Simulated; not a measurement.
# N on Mo(110): change of the work function

Wanted: Δφ(θ) for N/Mo(110), starting from the longbridge site.

Program: an electronic-structure code. Level of theory: plane-wave DFT, PBE, built-in PAW, in the first sound run; inputs show where later runs differ. Results are calculated unless marked as measured.

**1. Starting point**

The cell holds 4 atoms: 4 Mo. Cell: a = 2.728 Å, b = 2.728 Å, c = 24.682 Å, α = 90.0°, β = 90.0°, γ = 70.5°. Vacuum lies along c.

**2. The clean slab**

The bare slab comes first, as the zero from which every change is counted. The two lowest layers are held at bulk places and the upper ones relax. The dipole correction removes the false field that a one-sided slab makes across the periodic vacuum, so each face gets a flat vacuum level of its own.

Input file input.yaml:

```yaml
crystal:
  lattice:
    - [2.2273863607, -1.575, 0.0]
    - [2.2273863607, 1.575, 0.0]
    - [0.0, 0.0, 24.6821590822]
  atoms:
    - { symbol: Mo, position: [0.0, 0.0, 0.3646358477] }
    - { symbol: Mo, position: [0.5, 0.5, 0.4548786159] }
    - { symbol: Mo, position: [0.0, 0.0, 0.5451213841] }
    - { symbol: Mo, position: [0.5, 0.5, 0.6353641523] }
kpoints:
  mp_grid: { grid: [12, 12, 1] }
hamiltonian:
  xc: pbe
scf:
  occupations: { method: fermi_dirac, width: 0.1 }
  convergence: { dr2_threshold: 1.0e-08 }
efield:
  axis: 3
  dipole_correction: true
  ramp_position: 0.97
  ramp_width: 0.06
relax:
  f_tol: 0.02
  max_steps: 60
  constraints: [{ sites: [0, 1] }]
output:
  write_potential: true
  write_density: true
  volumetric_format: npy
```

Command:

```bash
> dft run input.yaml --threads 4 --pin off --max-ram 6144MiB --backend cpu --events-out ev --progress --plain --runs-dir out
```

Numbers of over 12 decimals in the logs are rounded to 6 here.

The log of the run:

```text
Engine: dft, aarch64-unknown-linux-gnu
Pseudopotentials: kind: paw
Pseudopotential: Mo, paw, valence charge 14, recommended cutoff 420 eV (normal), Mo.paw
Functional definition: PBE
  parameter kappa = 0.804
  parameter beta = 0.066725
  exchange = pbe_x(kappa = kappa, mu = beta*pi^2/3)
  correlation = pbe_c(beta = beta)
Crystal: 4 atoms, lattice volume = 173.177 Å³
Basis set: ecut = 420 eV, 3445 PW (Γ), exchange–correlation on 40×40×360 points (8 copies of the dense FFT grid, shifted against one another)
Bands: 34, of which v1, the nominal top of the filled ones, is band 28 counted from 1 (27 counted from 0)
Symmetry: 4 space group operations
k-points: 43 of 144
Non-local potential: Mo, projectors of the file, l = 0: 3, l = 1: 2, l = 2: 2, l = 3: 1
PAW form: soft (Blöchl's): semilocal exchange-correlation on the pseudo side does not see the compensation charge
PAW one-centre angular grid: Mo, 590 points (default); XC on 64 Gauss nodes
Initial density: superposition of atomic densities (neutral atoms: chi_scale 0, normalization atom), corrected by the library's trained network
Initial wavefunctions: pseudopotential atomic-orbital guess
Functional: x = pbe(κ = 0.804, μ = 0.219515), c = pbe(β = 0.066725)
SCF iter   1: F=—  HF=-19821.647128 eV  |F-HF|=—  |Δ(HF+E_count)|=         —  Δρ=3.78e-3  dr2=1.40e-1  ethr=1.77e-3  p=-0.000 e·Å  D=-4.77e-14 V/Å  ΔV_dip=0.00 eV  dr2_dipole=1.17e-6  V_vac-E_F(+/−)=4.86/4.86 eV  ⟨swp⟩=8.9  Hψ=15645  notcnv=0  defer=5
efield: sawtooth ramp at fractional position 0.9700 (set: `efield.ramp_position`, or a place that a band, a saddle search or an elastic batch's reference lends), width 0.0600; the density the first Hamiltonian is built on has a dipole p = -0.000 e·Å; the dipole correction subtracts the counter field D = -4.77e-14 V/Å, which shifts the + side's vacuum level by +0.00 eV against the − side's; the planar-averaged density in the ramp window peaks in size at 1.4e-5 e/Å³
automatic band count: the SCF goes on with 40 bands, as 34 were too few: the levels above may hold too much charge
preconditioner: auto → LDOS  [metal: Δε(μ)=0.026 eV  Ē_g=5.170 eV  σ=0.100 eV  W_gap=0.07  n_scr=16 (ndim 8)  ℏωp=13.8 eV  f_vac=0.563  D(μ)=3.57/eV (n_scr^D=14)  β→1.0]
SCF iter   2: F=—  HF=-19821.643445 eV  |F-HF|=—  |Δ(HF+E_count)|=   3.68e-3  Δρ=1.93e-3  dr2=1.96e-2  ethr=2.50e-4  p=0.000 e·Å  D=4.94e-6 V/Å  ΔV_dip=-0.00 eV  dr2_dipole=1.04e-6  V_vac-E_F(+/−)=4.70/4.70 eV  ⟨swp⟩=2.1  Hψ=2763  notcnv=0  defer=21
SCF iter   3: F=—  HF=-19821.641435 eV  |F-HF|=—  |Δ(HF+E_count)|=   2.01e-3  Δρ=5.02e-4  dr2=1.45e-3  ethr=3.50e-5  p=0.000 e·Å  D=3.71e-6 V/Å  ΔV_dip=-0.00 eV  dr2_dipole=1.26e-7  V_vac-E_F(+/−)=4.72/4.72 eV  ⟨swp⟩=2.2  Hψ=2388  notcnv=0  defer=21
SCF iter   4: F=—  HF=-19821.641192 eV  |F-HF|=—  |Δ(HF+E_count)|=   2.43e-4  Δρ=1.36e-4  dr2=7.48e-5  ethr=2.60e-6  p=0.000 e·Å  D=1.73e-6 V/Å  ΔV_dip=-0.00 eV  dr2_dipole=3.25e-8  V_vac-E_F(+/−)=4.71/4.71 eV  ⟨swp⟩=3.0  Hψ=2598  notcnv=0  defer=21
SCF iter   5: F=—  HF=-19821.641218 eV  |F-HF|=—  |Δ(HF+E_count)|=   2.63e-5  Δρ=3.96e-5  dr2=6.14e-6  ethr=1.34e-7  p=0.000 e·Å  D=1.87e-7 V/Å  ΔV_dip=-0.00 eV  dr2_dipole=7.65e-10  V_vac-E_F(+/−)=4.70/4.70 eV  ⟨swp⟩=2.6  Hψ=2473  notcnv=0  defer=21
SCF iter   6: F=—  HF=-19821.641292 eV  |F-HF|=—  |Δ(HF+E_count)|=   7.41e-5  Δρ=1.55e-5  dr2=8.69e-7  ethr=1.10e-8  p=-0.000 e·Å  D=-9.80e-8 V/Å  ΔV_dip=0.00 eV  dr2_dipole=2.52e-12  V_vac-E_F(+/−)=4.70/4.70 eV  ⟨swp⟩=2.1  Hψ=2413  notcnv=0  defer=21
SCF iter   7: F=—  HF=-19821.641293 eV  |F-HF|=—  |Δ(HF+E_count)|=   4.78e-7  Δρ=4.02e-6  dr2=7.37e-8  ethr=1.55e-9  p=-0.000 e·Å  D=-1.26e-7 V/Å  ΔV_dip=0.00 eV  dr2_dipole=3.54e-11  V_vac-E_F(+/−)=4.69/4.69 eV  ⟨swp⟩=2.1  Hψ=2303  notcnv=0  defer=21
SCF iter   8: F=-19821.641293 eV  HF=-19821.641293 eV  |F-HF|=4.35e-9  |Δ(HF+E_count)|=   8.38e-8  Δρ=1.47e-6  dr2=6.61e-9  ethr=1.79e-11  p=-0.000 e·Å  D=-2.54e-8 V/Å  ΔV_dip=0.00 eV  dr2_dipole=1.82e-12  V_vac-E_F(+/−)=4.69/4.69 eV  ⟨swp⟩=10.7  Hψ=11443  notcnv=0
SCF 1 converged in 8 iterations: F = -19821.641293 eV  dr2 = 6.61e-9
  greatest PAW one-centre occupation: 0.998 electrons in one spin orbital (limit 2), on the Mo atom at site 0 (counted from 0), in its partial waves of l = 0
relax step   1: F+E_penalty+E_count = -19821.64129266 eV  Δ(F+E_penalty+E_count) = +0.000e0 eV  max|allowed force component| = 6.071e-1 eV/Å  Δτ_max = 0.0000 Å  (8 SCF iters, accepted)
Bands: 40, of which v1, the nominal top of the filled ones, is band 28 counted from 1 (27 counted from 0)
Initial density: handed on by an earlier stage of this run
Initial wavefunctions: those handed on with the density
iter 1 solved again at ethr=6.81e-4 eV; its pass at ethr=3.10e-3 eV (dr2=3.81e-1 eV) is discarded
SCF iter   1: F=—  HF=-19821.655298 eV  |F-HF|=—  |Δ(HF+E_count)|=         —  Δρ=9.01e-3  dr2=3.79e-1  ethr=6.81e-4  p=0.000 e·Å  D=7.10e-7 V/Å  ΔV_dip=-0.00 eV  dr2_dipole=2.16e-3  V_vac-E_F(+/−)=4.71/4.71 eV  ⟨swp⟩=1.6  Hψ=6582  notcnv=0  defer=26
efield: sawtooth ramp at fractional position 0.9700 (set: `efield.ramp_position`, or a place that a band, a saddle search or an elastic batch's reference lends), width 0.0600; the density the first Hamiltonian is built on has a dipole p = 0.000 e·Å; the dipole correction subtracts the counter field D = 7.10e-7 V/Å, which shifts the + side's vacuum level by -0.00 eV against the − side's; the planar-averaged density in the ramp window peaks in size at 3.6e-6 e/Å³
preconditioner: auto → LDOS  [metal: Δε(μ)=0.032 eV  Ē_g=5.280 eV  σ=0.100 eV  W_gap=0.08  n_scr=16 (ndim 8)  ℏωp=13.8 eV  f_vac=0.569  D(μ)=3.64/eV (n_scr^D=14)  β→1.0]
SCF iter   2: F=—  HF=-19821.637649 eV  |F-HF|=—  |Δ(HF+E_count)|=   1.76e-2  Δρ=4.01e-3  dr2=1.08e-1  ethr=6.78e-4  p=0.007 e·Å  D=7.44e-3 V/Å  ΔV_dip=-0.18 eV  dr2_dipole=1.22e-3  V_vac-E_F(+/−)=4.51/4.69 eV  ⟨swp⟩=2.3  Hψ=2710  notcnv=0  defer=26
SCF iter   3: F=—  HF=-19821.629265 eV  |F-HF|=—  |Δ(HF+E_count)|=   8.38e-3  Δρ=1.79e-3  dr2=1.82e-2  ethr=1.92e-4  p=0.006 e·Å  D=6.37e-3 V/Å  ΔV_dip=-0.16 eV  dr2_dipole=2.87e-4  V_vac-E_F(+/−)=4.55/4.71 eV  ⟨swp⟩=2.4  Hψ=3010  notcnv=0  defer=26
SCF iter   4: F=—  HF=-19821.625513 eV  |F-HF|=—  |Δ(HF+E_count)|=   3.75e-3  Δρ=4.20e-4  dr2=7.00e-4  ethr=3.26e-5  p=0.007 e·Å  D=7.29e-3 V/Å  ΔV_dip=-0.18 eV  dr2_dipole=1.75e-5  V_vac-E_F(+/−)=4.52/4.70 eV  ⟨swp⟩=3.0  Hψ=2790  notcnv=0  defer=26
[...]
SCF iter   2: F=—  HF=-19821.665867 eV  |F-HF|=—  |Δ(HF+E_count)|=   3.93e-3  Δρ=2.32e-3  dr2=4.41e-2  ethr=1.98e-4  p=0.006 e·Å  D=6.20e-3 V/Å  ΔV_dip=-0.15 eV  dr2_dipole=3.08e-3  V_vac-E_F(+/−)=4.55/4.71 eV  ⟨swp⟩=2.0  Hψ=2819  notcnv=0  defer=26
SCF iter   3: F=—  HF=-19821.662932 eV  |F-HF|=—  |Δ(HF+E_count)|=   2.93e-3  Δρ=8.29e-4  dr2=4.40e-3  ethr=7.87e-5  p=0.006 e·Å  D=6.03e-3 V/Å  ΔV_dip=-0.15 eV  dr2_dipole=6.38e-4  V_vac-E_F(+/−)=4.55/4.70 eV  ⟨swp⟩=2.0  Hψ=2289  notcnv=0  defer=26
SCF iter   4: F=—  HF=-19821.662281 eV  |F-HF|=—  |Δ(HF+E_count)|=   6.51e-4  Δρ=2.74e-4  dr2=4.17e-4  ethr=7.86e-6  p=0.005 e·Å  D=5.32e-3 V/Å  ΔV_dip=-0.13 eV  dr2_dipole=6.02e-5  V_vac-E_F(+/−)=4.57/4.70 eV  ⟨swp⟩=3.5  Hψ=3103  notcnv=0  defer=26
SCF iter   5: F=—  HF=-19821.662247 eV  |F-HF|=—  |Δ(HF+E_count)|=   3.44e-5  Δρ=7.82e-5  dr2=1.95e-5  ethr=7.44e-7  p=0.005 e·Å  D=5.03e-3 V/Å  ΔV_dip=-0.12 eV  dr2_dipole=1.52e-6  V_vac-E_F(+/−)=4.57/4.70 eV  ⟨swp⟩=2.5  Hψ=2528  notcnv=0  defer=26
SCF iter   6: F=—  HF=-19821.662255 eV  |F-HF|=—  |Δ(HF+E_count)|=   8.41e-6  Δρ=2.97e-5  dr2=1.83e-6  ethr=3.48e-8  p=0.005 e·Å  D=4.92e-3 V/Å  ΔV_dip=-0.12 eV  dr2_dipole=6.07e-9  V_vac-E_F(+/−)=4.57/4.70 eV  ⟨swp⟩=2.1  Hψ=2353  notcnv=0  defer=26
SCF iter   7: F=—  HF=-19821.662328 eV  |F-HF|=—  |Δ(HF+E_count)|=   7.26e-5  Δρ=1.27e-5  dr2=5.23e-7  ethr=3.28e-9  p=0.005 e·Å  D=4.84e-3 V/Å  ΔV_dip=-0.12 eV  dr2_dipole=2.79e-8  V_vac-E_F(+/−)=4.58/4.70 eV  ⟨swp⟩=2.2  Hψ=2457  notcnv=0  defer=26
SCF iter   8: F=—  HF=-19821.662328 eV  |F-HF|=—  |Δ(HF+E_count)|=   8.18e-8  Δρ=2.77e-6  dr2=3.21e-8  ethr=9.33e-10  p=0.005 e·Å  D=4.83e-3 V/Å  ΔV_dip=-0.12 eV  dr2_dipole=1.62e-9  V_vac-E_F(+/−)=4.58/4.70 eV  ⟨swp⟩=2.8  Hψ=3060  notcnv=0  defer=26
SCF iter   9: F=-19821.662328 eV  HF=-19821.662328 eV  |F-HF|=6.61e-9  |Δ(HF+E_count)|=   1.92e-8  Δρ=8.01e-7  dr2=1.26e-9  ethr=1.79e-11  p=0.005 e·Å  D=4.82e-3 V/Å  ΔV_dip=-0.12 eV  dr2_dipole=8.80e-14  V_vac-E_F(+/−)=4.58/4.70 eV  ⟨swp⟩=10.0  Hψ=11105  notcnv=0
SCF 3 converged in 9 iterations: F = -19821.662328 eV  dr2 = 1.26e-9
relax step   3: F+E_penalty+E_count = -19821.66232783 eV  Δ(F+E_penalty+E_count) = -2.104e-2 eV  max|allowed force component| = 1.718e-1 eV/Å  Δτ_max = 0.0695 Å  (9 SCF iters, accepted)
SCF iter   1: F=—  HF=-19821.663910 eV  |F-HF|=—  |Δ(HF+E_count)|=         —  Δρ=8.39e-4  dr2=3.50e-3  ethr=6.23e-5  p=0.005 e·Å  D=4.82e-3 V/Å  ΔV_dip=-0.12 eV  dr2_dipole=1.17e-4  V_vac-E_F(+/−)=4.57/4.69 eV  ⟨swp⟩=2.4  Hψ=3395  notcnv=0  defer=26
efield: sawtooth ramp at fractional position 0.9700 (set: `efield.ramp_position`, or a place that a band, a saddle search or an elastic batch's reference lends), width 0.0600; the density the first Hamiltonian is built on has a dipole p = 0.005 e·Å; the dipole correction subtracts the counter field D = 4.82e-3 V/Å, which shifts the + side's vacuum level by -0.12 eV against the − side's; the planar-averaged density in the ramp window peaks in size at 4.2e-6 e/Å³
preconditioner: auto → LDOS  [metal: Δε(μ)=0.010 eV  Ē_g=5.198 eV  σ=0.100 eV  W_gap=0.02  n_scr=16 (ndim 8)  ℏωp=13.8 eV  f_vac=0.567  D(μ)=3.47/eV (n_scr^D=14)  β→1.0]
SCF iter   2: F=—  HF=-19821.663782 eV  |F-HF|=—  |Δ(HF+E_count)|=   1.29e-4  Δρ=4.26e-4  dr2=1.37e-3  ethr=6.24e-6  p=0.004 e·Å  D=4.06e-3 V/Å  ΔV_dip=-0.10 eV  dr2_dipole=2.10e-5  V_vac-E_F(+/−)=4.60/4.70 eV  ⟨swp⟩=2.0  Hψ=2569  notcnv=0  defer=26
SCF iter   3: F=—  HF=-19821.663686 eV  |F-HF|=—  |Δ(HF+E_count)|=   9.57e-5  Δρ=1.70e-4  dr2=1.67e-4  ethr=2.44e-6  p=0.004 e·Å  D=4.18e-3 V/Å  ΔV_dip=-0.10 eV  dr2_dipole=3.14e-6  V_vac-E_F(+/−)=4.59/4.69 eV  ⟨swp⟩=2.0  Hψ=2242  notcnv=0  defer=26
SCF iter   4: F=—  HF=-19821.663652 eV  |F-HF|=—  |Δ(HF+E_count)|=   3.40e-5  Δρ=4.02e-5  dr2=5.53e-6  ethr=2.98e-7  p=0.004 e·Å  D=4.07e-3 V/Å  ΔV_dip=-0.10 eV  dr2_dipole=5.64e-7  V_vac-E_F(+/−)=4.60/4.70 eV  ⟨swp⟩=3.4  Hψ=3040  notcnv=0  defer=26
SCF iter   5: F=—  HF=-19821.663725 eV  |F-HF|=—  |Δ(HF+E_count)|=   7.28e-5  Δρ=1.23e-5  dr2=5.70e-7  ethr=9.88e-9  p=0.004 e·Å  D=3.99e-3 V/Å  ΔV_dip=-0.10 eV  dr2_dipole=4.14e-8  V_vac-E_F(+/−)=4.60/4.70 eV  ⟨swp⟩=2.7  Hψ=2634  notcnv=0  defer=26
SCF iter   6: F=—  HF=-19821.663725 eV  |F-HF|=—  |Δ(HF+E_count)|=   2.09e-7  Δρ=3.79e-6  dr2=5.80e-8  ethr=1.02e-9  p=0.004 e·Å  D=3.95e-3 V/Å  ΔV_dip=-0.10 eV  dr2_dipole=2.21e-9  V_vac-E_F(+/−)=4.60/4.70 eV  ⟨swp⟩=2.3  Hψ=2338  notcnv=0  defer=26
SCF iter   7: F=-19821.663725 eV  HF=-19821.663725 eV  |F-HF|=3.94e-9  |Δ(HF+E_count)|=   3.95e-8  Δρ=1.56e-6  dr2=8.46e-9  ethr=1.79e-11  p=0.004 e·Å  D=3.94e-3 V/Å  ΔV_dip=-0.10 eV  dr2_dipole=2.54e-10  V_vac-E_F(+/−)=4.60/4.70 eV  ⟨swp⟩=10.8  Hψ=11522  notcnv=0
SCF 4 converged in 7 iterations: F = -19821.663725 eV  dr2 = 8.46e-9
relax step   4: F+E_penalty+E_count = -19821.66372504 eV  Δ(F+E_penalty+E_count) = -1.397e-3 eV  max|allowed force component| = 6.160e-3 eV/Å  Δτ_max = 0.0105 Å  (7 SCF iters, accepted)
NSCF: frozen V_eff on 43 k-points
the band table was solved once a step of the walk had ended and its energy, with any forces and stress, was formed, with the checks that follow a solve (8311 applications of the Hamiltonian). They found nothing against the state; the energy, forces and stress were not computed again (output.eigenvalues in the input reference)
SCF converged after 7 iterations
Free energy (F): -19821.663725 eV
Harris-Foulkes:  -19821.663725 eV  (|F-HF|=3.94e-9)
Internal energy: -19821.546906 eV  (E = F + TS)
E sigma→0 (E₀):  -19821.605316 eV
Entropy (-TS):   -0.116819 eV (-29.205 meV/atom)
Fermi energy:    4.749028 eV
Dipole field:    D = 0.003959 V/Å  (p = 0.003789 e·Å, saw-weighted, corrected)
Work function:   Φ+ = 4.5981 eV   Φ− = 4.6959 eV
Levels:          The Fermi level and band energies are counted from a zero that moves with the ramp; work functions are not
--- Per-component energies (eV) ---
  E_band       = -1128.803111
  E_kinetic    = 1758.636080
  E_local      = -73076.345041  (includes V_loc(G=0)·N_el)
  E_nonlocal   = 573.008628
  E_hartree    = 35551.715061
  E_xc         = -730.509319
  E_vxc        = -911.323819  (∫ρ·V_xc dr)
  E_paw        = -12805.328644  (= ΣΔE_a)
  E_vpaw       = -576.218630  (= ΣTr[D̂ρ^β])
  E_aug_tail   = 0.000170  (compensation charges beyond the density's cutoff)
  E_efield     = 0.000007  (sawtooth field / dipole correction)
  E_vefield    = 0.002053  (∫n·V_field dr)
  E_ewald      = 28907.276150
  E_smearing   = -0.116819  (= −TS)
  E_closure    = -0.000000  (closes the sum)
  Σ components = -19821.663725   (vs F -19821.663725, Δ=0.00e0)
--- Forces (eV/Å), atoms counted from 1 ---
  atom   1  Mo     0.00000000     0.00000000     0.48968418
  atom   2  Mo     0.00000000    -0.00000000    -0.48732710
  atom   3  Mo     0.00000000    -0.00000000    -0.00615965
  atom   4  Mo     0.00000000     0.00000000     0.00374722
  max |Σ_I F_I| component: 5.54e-5 eV/Å
--- Band table (eV; the first three rows and the last of 43) ---
  k-point 0: bands = [... 24 lower, 3.2679, 3.3587, 3.5222, 3.7666, 4.8655, 5.1015, 5.8499, 5.9160, ... 8 higher]
  k-point 1: bands = [... 24 lower, 3.1262, 3.2374, 3.5562, 3.9741, 4.5550, 5.1890, 5.4643, 5.7715, ... 8 higher]
  k-point 2: bands = [... 24 lower, 2.9540, 3.0742, 3.7021, 3.9784, 4.4501, 4.6794, 5.6510, 5.7078, ... 8 higher]
  k-point 42: bands = [... 24 lower, 3.2412, 5.2680, 5.2859, 5.5507, 5.7353, 6.1980, 7.4154, 7.7054, ... 8 higher]
--- Relaxed structure (4 steps of the walk, 3 accepted, 0 SCFs on fresh bases) ---
  F+E_penalty+E_count = -19821.66372504 eV   max|allowed force component| = 6.160e-3 eV/Å
  atoms:
    - { symbol: Mo, position: [0.0, 0.0, 0.364636] }
    - { symbol: Mo, position: [0.500000, 0.500000, 0.454879] }
    - { symbol: Mo, position: [-3.918100186470955e-19, 3.918100186470955e-19, 0.546022] }
    - { symbol: Mo, position: [0.500000, 0.500000, 0.632974] }
```

It took 25 s on 4 threads of Arm Neoverse V2, shared host; peak memory 0.65 GiB.

Relaxation path:

| step | energy less that of the first step (eV) | largest force component (eV/Å) |
| --- | --- | --- |
| 1 | 0.0000 | 0.6071 |
| 2 | 0.0156 | 0.8030 |
| 3 | -0.0210 | 0.1718 |
| 4 | -0.0224 | 0.0062 |

Relaxation step 2 was tried and not accepted.

The run keeps the 4 symmetry operations that it works with, so distortions that break them were not tested.

The atoms that moved most (Å):

| atom | dx | dy | dz | length |
| --- | --- | --- | --- | --- |
| Mo4 | 0.000 | 0.000 | -0.059 | 0.059 |
| Mo3 | 0.000 | 0.000 | 0.022 | 0.022 |

Final coordinates:

```xyz
4
Lattice="2.2274 -1.5750 0.0000 2.2274 1.5750 0.0000 0.0000 0.0000 24.6822" Properties=species:S:1:pos:R:3
Mo    0.0000    0.0000    9.0000
Mo    2.2274    0.0000   11.2274
Mo    0.0000    0.0000   13.4770
Mo    2.2274    0.0000   15.6232
```

Numbers from this step:

```
energy at zero smearing        : -19821.6053 eV
work function, upper face      : 4.598 eV
work function, lower face      : 4.696 eV
dipole along the normal        : 0.003789 e·Å
step between the vacuum levels : -0.09771 eV
```

Running mean over 2.227 Å of the planar mean; the ramp of the sawtooth is left out. Table of electron's electrostatic potential energy less the Fermi level by z:

| z (Å) | electron's electrostatic potential energy less the Fermi level (eV) |
| --- | --- |
| 3.5 | 4.70 |
| 4.0 | 4.69 |
| 4.5 | 4.69 |
| 5.0 | 4.68 |
| 5.5 | 4.65 |
| 6.0 | 4.55 |
| 6.5 | 4.23 |
| 7.0 | 3.21 |
| 7.5 | -0.134 |
| 8.0 | -5.98 |
| 8.5 | -10.8 |
| 9.0 | -12.4 |
| 9.5 | -12.6 |
| 10.0 | -12.7 |
| 10.5 | -12.8 |
| 11.0 | -12.9 |
| 11.5 | -12.9 |
| 12.0 | -12.7 |
| 12.5 | -12.7 |
| 13.0 | -12.8 |
| 13.5 | -13.0 |
| 14.0 | -13.4 |
| 14.5 | -13.7 |
| 15.0 | -13.3 |
| 15.5 | -12.7 |
| 16.0 | -11.5 |
| 16.5 | -7.48 |
| 17.0 | -1.49 |
| 17.5 | 2.59 |
| 18.0 | 3.99 |
| 18.5 | 4.41 |
| 19.0 | 4.54 |
| 19.5 | 4.58 |
| 20.0 | 4.59 |
| 20.5 | 4.60 |
| 21.0 | 4.60 |
| 21.5 | 4.60 |

The relaxation took 4 steps and lowered the energy by 0.022 eV; the largest force on the free atoms ends at 0.0062 eV/Å.

The work function of the upper face is 4.60 eV.

[end of part 1 of 5]

[Logs are printed without paths, hosts, clocks, repeated set-up lines and the standing remarks that a program may print on its own settings, such as how far it seeks lower states.]

[Hosts, paths, dates, database ids (printed as entryN), source tags and the programs' standing remarks are cut or masked in the printed files.]

[Maps of the electrostatic potential energy from the program leave out the sawtooth potential of an applied field or a dipole correction, so their vacuum need not be flat; planar profiles and work functions include it.]
